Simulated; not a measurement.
# From PBEsol to G0W0: InSe (GaSe type monolayer), part 2 of 2

Wanted: the fundamental gap of InSe (GaSe type monolayer) with a many-body correction, and what it costs.

PBEsol, then G0W0 on it, plane waves, PAW. Known limits of the many-body steps: not at the basis limit; coarse mesh for a sheet; no spin-orbit coupling.

So far. Step 3 (Bands along the symmetry lines): The gap is indirect, with the least direct gap 0.09 eV higher.

### Step 4. G0W0 on the 6×6×1 mesh

Now the one-shot GW correction: screening in the RPA, then the self-energy of the levels asked for.

This step: G0W0 on PBEsol, plane waves, PAW.

Input file input.yaml:

```yaml
crystal:
  lattice:
    - [3.9522880465, 0.0, 0.0]
    - [-1.9761440233, 3.4227818513, 0.0]
    - [0.0, 0.0, 33.9]
  atoms:
    - { symbol: In, position: [0.3333333333, 0.6666666667, 0.5406066129] }
    - { symbol: In, position: [0.3333333333, 0.6666666667, 0.4593933871] }
    - { symbol: Se, position: [0.6666666667, 0.3333333333, 0.5789270388] }
    - { symbol: Se, position: [0.6666666667, 0.3333333333, 0.4210729612] }
  periodic: [true, true, false]
kpoints:
  mp_grid: { grid: [6, 6, 1] }
hamiltonian:
  xc: pbesol
scf:
  occupations: { method: fixed }
  convergence: { dr2_threshold: 1.0e-10 }
gw:
  n_empty_bands: 609
  ecut_chi: 70.0
  qp_bands: [v2, c2]
  qp_kpoints: band_edges
  screening: { model: contour_deformation }
```

Launch:

```sh
$ dft run input.yaml --threads 3 --pin off --max-ram 92160MiB --backend cuda --events-out ev --progress --plain --runs-dir out --devices 1 --max-vram 13GiB
```

Numbers of over 12 decimals in the logs are rounded to 6 here.

What it wrote:

```text
GPUs: using 1 of 1 available (devices: 1).
[...]
GPU FFT provider: cuFFT
GPU libraries: cuBLAS 13.8.2, cuFFT 12.4.0, cuSOLVER 12.3.4
Crystal: 4 atoms, lattice volume = 458.593 Å³
Basis set: ecut = 420 eV, 9041 PW (Γ)
Bands: 35, of which v1, the nominal top of the filled ones, is band 29 counted from 1 (28 counted from 0)
Symmetry: 12 space group operations
[...]
k-points: 7 of 36 (time reversal used)
[...]
GPU buffer pool allocated for 174960 grid points (all kernels)
[...]
SCF iter   1: F=—  HF=-21901.111835 eV  |F-HF|=—  |Δ(HF+E_count)|=         —  Δρ=2.29e-3  dr2=5.98e-2  ethr=1.77e-3  ⟨swp⟩=6.9  Hψ=1010  notcnv=0  defer=27
[...]
SCF iter   9: F=-21901.098840 eV  HF=-21901.098840 eV  |F-HF|=2.44e-10  |Δ(HF+E_count)|=  3.46e-10  Δρ=1.12e-7  dr2=3.95e-11  ethr=1.00e-12  ⟨swp⟩=20.4  Hψ=1549  notcnv=0
SCF 1 converged in 9 iterations: F = -21901.098840 eV  dr2 = 3.95e-11
[...]
the band table was solved once the SCF had ended and its energy, with any forces and stress, was formed, with the checks that follow a solve (1297 applications of the Hamiltonian). They found nothing against the state; the energy, forces and stress were not computed again (output.eigenvalues in the input reference)
[...]
G₀W₀ screening: q 1/7
[... further progress lines ...]
SCF converged after 9 iterations
Free energy (F): -21901.098840 eV
[...]
Internal energy: -21901.098840 eV  (E = F + TS)
E sigma→0 (E₀):  -21901.098840 eV
Fermi energy:    -6.051980 eV
[...]
--- Band table (eV; the first three rows and the last of 7) ---
  k-point 0: bands = [... 25 lower, -6.3716, -6.2930, -6.2930, -6.1333, -4.2185, -3.0455, -0.7778 (-0.7778°), -0.7778 (-0.7778°), ... 2 higher]
  k-point 1: bands = [... 25 lower, -7.4376, -6.7057, -6.5891, -6.0520, -3.2597, -2.4107, -1.4298 (-1.4298°), -0.6231 (-0.6232°), ... 2 higher]
  k-point 2: bands = [... 25 lower, -7.7986, -7.2613, -7.0893, -6.3746, -3.5256, -3.2082, -1.4808, -1.1308, ... 2 higher]
  k-point 6: bands = [... 25 lower, -8.8795, -7.8175, -7.3244, -7.1376, -3.5455, -2.7255, -1.9740, -1.0223, ... 2 higher]
  ° read free of the cell's end (the report's vacuum.weakly_bound_levels)
--- G₀W₀: contour deformation, 6 samples at zero and on the imaginary axis and 2 off it, 36 q-points, 609 empty bands' worth ---
  eigenvalues of the whole cell's RPA ε∞ on this k-mesh (on a slab, of 1 + 4πα/V) = 1.2062, 2.7995, 2.7995; static W/v taken at q = 0 is 0.536638
  gw.qp_kpoints: band_edges: 6 of 7 stored k-points solved, in 1 pass; an edge of the gap read off the rows below is read off those points alone
    valence top: of the k-points left out ik 5 came nearest to being solved in a further pass, in band 29 (counted from 1, as in the quasiparticle table): it holds the edge there only if its correction is more favourable than any solved in that band by at least 0.705 eV; those differ by 0.050 eV
    conduction bottom: of the k-points left out ik 5 came nearest to being solved in a further pass, in band 30 (counted from 1, as in the quasiparticle table): it holds the edge there only if its correction is more favourable than any solved in that band by at least 0.741 eV; those differ by 0.357 eV
    ik  band        ε_KS         Σx   Σc(E_QP)       V_xc       Z   E_QP_lin       E_QP  E_QP is
     0    28     -6.2930   -18.1189     1.6666   -15.9116  0.7427    -6.8410    -6.8336  root
     0    29     -6.1333   -15.3309     1.3152   -13.3946  0.7460    -6.7643    -6.7543  root
     0    30     -4.2185    -9.8446    -2.9667   -13.4685  0.7764    -3.5531    -3.5614  root
     0    31     -3.0455    -8.3058    -3.5319   -12.5616  0.7806    -2.3099    -2.3216  root
     1    28     -6.5891   -17.8989     1.7468   -15.5858  0.7399    -7.1641    -7.1555  root
     1    29     -6.0520   -15.6084     1.2940   -13.7020  0.7479    -6.6738    -6.6644  root
     1    30     -3.2597   -10.5438    -3.2067   -14.4858  0.7649    -2.5117    -2.5245  root
     1    31     -2.4107    -7.4877    -3.6511   -11.7916  0.7748    -1.7448    -1.7580  root
     2    28     -7.0893   -17.6219     1.9078   -15.1096  0.7339    -7.7047    -7.6938  root
     2    29     -6.3746   -15.6834     1.2947   -13.7750  0.7474    -6.9981    -6.9882  root
     2    30     -3.5256    -7.4099    -3.2113   -11.1508  0.7778    -2.9898    -2.9960  root
     2    31     -3.2082   -10.0816    -3.4100   -14.2459  0.7670    -2.4402    -2.4539  root
     3    28     -7.3076   -17.5178     1.9797   -14.9199  0.7311    -7.9377    -7.9257  root
     3    29     -7.0136   -14.9669     1.3757   -12.9407  0.7439    -7.6766    -7.6641  root
     3    30     -3.7070    -8.1977    -3.0320   -11.7392  0.7737    -3.1919    -3.1975  root
     3    31     -3.5719    -9.7628    -3.3151   -13.7961  0.7725    -2.8423    -2.8537  root
     4    28     -7.3547   -17.2274     1.9206   -14.6938  0.7303    -7.9800    -7.9677  root
     4    29     -6.1529   -15.8876     1.2980   -13.9844  0.7480    -6.7674    -6.7582  root
     4    30     -2.7299   -10.9557    -3.5143   -15.2818  0.7559    -1.8998    -1.9181  root
     4    31     -2.6514    -7.8055    -3.4063   -11.7868  0.7680    -2.0679    -2.0765  root
     6    28     -7.3244   -16.9472     2.1703   -14.1299  0.7150    -7.9886    -7.9714  root
     6    29     -7.1376   -14.9831     1.2953   -13.0321  0.7506    -7.8051    -7.7932  root
     6    30     -3.5455    -7.1524    -3.0806   -10.6874  0.7758    -3.0866    -3.0911  root
     6    31     -2.7255   -10.3120    -3.5953   -14.7050  0.7629    -1.9111    -1.9278  root
```

Run time: 97 s. Hardware: 1 × NVIDIA H100 80GB HBM3 (shared by 6 runs) with 3 threads of AMD EPYC 7R13 (Zen 3), shared host; peak memory 2.4 GiB; 2.5 min of CPU time.

Numbers from this step:

* bands summed: 638
* plane waves in the screening matrix: 617
* q-points in the mesh: 36
* G0W0 gap on the mesh: 3.103 eV
* k of the valence top: 0, 0.1667, 0
* k of the conduction bottom: 0, 0, 0
* starting gap on the mesh: 1.833 eV
* Z at the valence top: 0.7479
* Z at the conduction bottom: 0.7764
* least direct G0W0 gap on the computed points: 3.193 eV

The gap on the mesh goes from 1.83 eV to 3.10 eV, a correction of +1.27 eV. Between the two edge states, bare exchange in place of the xc potential would open the gap by 5.53 eV, and correlation takes back 4.26 eV.

Limits: finite bands, cutoff and mesh; coarse mesh for a sheet; no spin-orbit coupling. v1 is the top filled band, c1 the lowest empty one. Levels before and after the correction, in eV, zero at the valence-band top of each column:

```
           conduction bottom  valence top
Kohn-Sham               1.83         0.00
     G0W0               3.10         0.00
```

```
                    level  occupation  energy (eV)
Kohn-Sham            Γ v2           2       -0.241
Kohn-Sham            Γ v1           2       -0.081
Kohn-Sham            Γ c1           0        1.833
Kohn-Sham            Γ c2           0        3.006
Kohn-Sham  (0 0.167 0) v2           2       -0.537
Kohn-Sham  (0 0.167 0) v1           2        0.000
Kohn-Sham  (0 0.167 0) c1           0        2.792
Kohn-Sham  (0 0.167 0) c2           0        3.641
     G0W0            Γ v2           2       -0.169
     G0W0            Γ v1           2       -0.090
     G0W0            Γ c1           0        3.103
     G0W0            Γ c2           0        4.343
     G0W0  (0 0.167 0) v2           2       -0.491
     G0W0  (0 0.167 0) v1           2        0.000
     G0W0  (0 0.167 0) c1           0        4.140
     G0W0  (0 0.167 0) c2           0        4.906
```

The parts of the quasiparticle energy at the two band edges (eV; QP = start + Σx + Σc − Vxc):

```
 run               edge  start      Σx     Σc     Vxc     Z     QP
G0W0        valence top  -6.05  -15.61   1.29  -13.70  0.75  -6.66
G0W0  conduction bottom  -4.22   -9.84  -2.97  -13.47  0.78  -3.56
```

### Step 5. What spin-orbit coupling does to the gap

The many-body steps leave out spin-orbit coupling, so its effect is taken from a two-component run, with twice the bands.

This step: DFT, PBEsol with spin-orbit coupling, plane waves, PAW.

input.yaml, the sections that differ from step 4:

```yaml
kpoints:
  mp_grid: { grid: [6, 6, 1] }
  band_path:
    path:
      - [0.0, 0.0, 0.0]
      - [0.5, 0.0, 0.0]
      - [0.3333333333, 0.3333333333, 0.0]
      - [0.1, 0.1, 0.0]
    npoints: 1
scf:
  occupations: { method: fixed }
  n_extra_bands: 10
magnetization:
  noncollinear: true
  spin_orbit: true
output:
  eigenvalues: true
  forces: true
  stress: true
# crystal, hamiltonian: as in step 4
# gw: removed
```

What it wrote:

```text
[...]
GPUs: using 1 of 1 available (devices: 1).
[...]
non-collinear run that drives no moment, with spin-orbit: no starting moment large enough to seed its density (crystal.atoms[].spin), no starting occupations that ask for one, no magnetisation constraint and no magnetic field, so the semilocal B_xc is pinned to zero
[...]
GPU FFT provider: cuFFT
GPU libraries: cuBLAS 13.8.2, cuFFT 12.4.0, cuSOLVER 12.3.4
Crystal: 4 atoms, lattice volume = 458.593 Å³
Basis set: ecut = 420 eV, 9041 PW (Γ), exchange–correlation on 54×54×480 points (8 copies of the dense FFT grid, shifted against one another)
Bands: 68, of which v1, the nominal top of the filled ones, is band 58 counted from 1 (57 counted from 0)
Symmetry: 12 space group operations + 12 with time reversal
[...]
k-points: 7 of 36 (time reversal used)
Projection manifold: j_resolved (fully-relativistic pseudo-atomic orbitals)
[...]
GPU buffer pool allocated for 174960 grid points (all kernels)
[...]
SCF iter   1: F=—  HF=-21905.650657 eV  |F-HF|=—  |Δ(HF+E_count)|=         —  Δρ=1.48e-2  dr2=1.74e0  dr2_m=0.00e0 (ungated)  ethr=3.01e-3  |M|=0.00e0 ∫|m|=0.00e0 μB  |m|>n=0.0e0 m-floor=0.0e0 τ_xc=0.0e0  β_m=0.30  ⟨swp⟩=1.0  Hψ=2923  notcnv=0  defer=40
[...]
spin=Noncollinear: Resta preconditioning applied to the charge; magnetization (m_x, m_y, m_z) channels mix plain (no charge-response kernel on spin).
[...]
SCF converged after 8 iterations
Magnetization: |M| = 0.0000 μB,  M = (+0.0000, +0.0000, +0.0000) μB
Absolute magnetization: 0.0000 μB (∫|m|)
  site 0: m = (+0.0000, +0.0000, +0.0000) μB, |m| = 0.0000 μB  (R = 1.08 Å)
  site 1: m = (+0.0000, +0.0000, +0.0000) μB, |m| = 0.0000 μB  (R = 1.08 Å)
  site 2: m = (+0.0000, +0.0000, +0.0000) μB, |m| = 0.0000 μB  (R = 1.08 Å)
  site 3: m = (+0.0000, +0.0000, +0.0000) μB, |m| = 0.0000 μB  (R = 1.08 Å)
Free energy (F): -21905.171479 eV
[...]
Internal energy: -21905.171479 eV  (E = F + TS)
E sigma→0 (E₀):  -21905.171479 eV
Fermi energy:    -6.019701 eV
[...]
--- Forces (eV/Å), atoms counted from 1 ---
  atom   1  In     0.00000000    -0.00000000     0.02928224
  atom   2  In     0.00000000    -0.00000000    -0.02928224
  atom   3  Se    -0.00000000     0.00000000     0.05690453
  atom   4  Se    -0.00000000     0.00000000    -0.05690453
  max |Σ_I F_I| component: 1.04e-17 eV/Å
--- 2D stress c σ (N/m, compression-positive) ---
        0.960338       0.000000       0.000000
        0.000000       0.960338       0.000000
        0.000000       0.000000       0.000000
  P = ½ c Tr σ = 0.9603 N/m
--- Band table (eV; the first three rows and the last of 7) ---
  k-point 0: bands = [... 54 lower, -6.1444, -6.1444, -6.0425, -6.0425, -4.2101, -4.2101, -3.0525, -3.0525, ... 6 higher]
  k-point 1: bands = [... 54 lower, -6.6030, -6.6030, -6.0197, -6.0197, -3.2520, -3.2520, -2.4213, -2.4213, ... 6 higher]
  k-point 2: bands = [... 54 lower, -7.1050, -7.1050, -6.3547, -6.3547, -3.5244, -3.5244, -3.2010, -3.2010, ... 6 higher]
  k-point 6: bands = [... 54 lower, -7.3541, -7.2975, -7.1811, -7.0884, -3.5502, -3.5275, -2.7906, -2.6569, ... 6 higher]
  ° read free of the cell's end (the report's vacuum.weakly_bound_levels)
```

Run time: 12 s. Hardware: 1 × NVIDIA H100 80GB HBM3 (shared by 6 runs) with 3 threads; peak memory 1.2 GiB; 18 s of CPU time.

This step gave:

| Item | Value |
| --- | --- |
| gap | 1.805 eV |
| valence top at | k = (0.100, 0.100, 0.000) |
| conduction bottom at | Γ |
| least direct gap | 1.832 eV |
| cell height | 33.9 Å |
| thickness between outer atoms | 5.351 Å |
| ionisation potential (top face) | 6.015 eV |
| electron affinity (top face) | 4.210 eV |

The gap stands −0.02 eV against PBEsol.

With spin-orbit coupling the PBEsol gap goes from 1.830 eV to 1.805 eV, a change of −0.025 eV, read at the same corners and edge points and on the mesh. Added to the G0W0 gap, 3.099 eV (3.103 eV on the mesh, less 0.004 eV for edges off it), it gives 3.074 eV.

### Step 6. Results

```
PBEsol gap                 : 1.83 eV, indirect
G0W0 gap on the mesh       : 3.10 eV, from k = (0.000, 0.167, 0.000) to k = Γ
with the spin-orbit change : 3.07 eV
GW settings                : 6×6×1 mesh, 609 empty bands, screening to 70 eV
known limits               : not at the basis limit; coarse mesh for a sheet
```

What this shows: G0W0 changes the gap by +1.27 eV, from 1.83 eV to 3.10 eV on the mesh: the valence edge shifts by −0.61 eV and the conduction edge by +0.66 eV on the run's own scale; in a sheet such absolute shifts are far from their band limit. Z is 0.75 and 0.78 at the edges, as usual for well-defined quasiparticles. The GW step took 97 s, about 7.4 times the 13 s of the PBEsol step. The run is at finite bands, cutoff and mesh; with a second rung (272 bands and 38 eV gave 3.09 eV, 638 bands and 70 eV 3.10 eV), a line in one over the bands estimates the limit at 3.12 eV on this mesh. Against experiment, by G0W0@PBEsol with the spin-orbit change: the direct gap of 3.11 eV lies +0.27 eV from the measured 2.84 ± 0.05 eV (exciton, 300 K, 2019). An exciton line or allowed optical edge lies below the quasiparticle gap by the binding energy; a forbidden edge can push the onset above it. The computed sheet is free-standing; a substrate or cover screens it further and lowers both gap and binding, while the exciton line moves little. The step to the limit would move the fundamental gap by +0.01 eV. The calculation has static nuclei and no excitons; a measured gap holds zero-point and thermal motion, which mostly lowers it. The mesh in the plane is coarse for a sheet; gap and any exciton binding can still move on denser ones.

[Paths, hosts, dates, memory and timing lines, banners, echoed tables and standing remarks are left out of the program output.]

[Logs are printed without paths, hosts, clocks, repeated set-up lines and the standing remarks that a program may print on its own settings, such as how far it seeks lower states.]

[Runs of the session that timed out or met a known fault of the program may be left out.]

[Cells called generated may have been cut or substituted from an entry of the Crystallography Open Database or the Materials Project.]

[Hosts, paths, dates, database ids (printed as entryN), source tags and the programs' standing remarks are cut or masked in the printed files.]
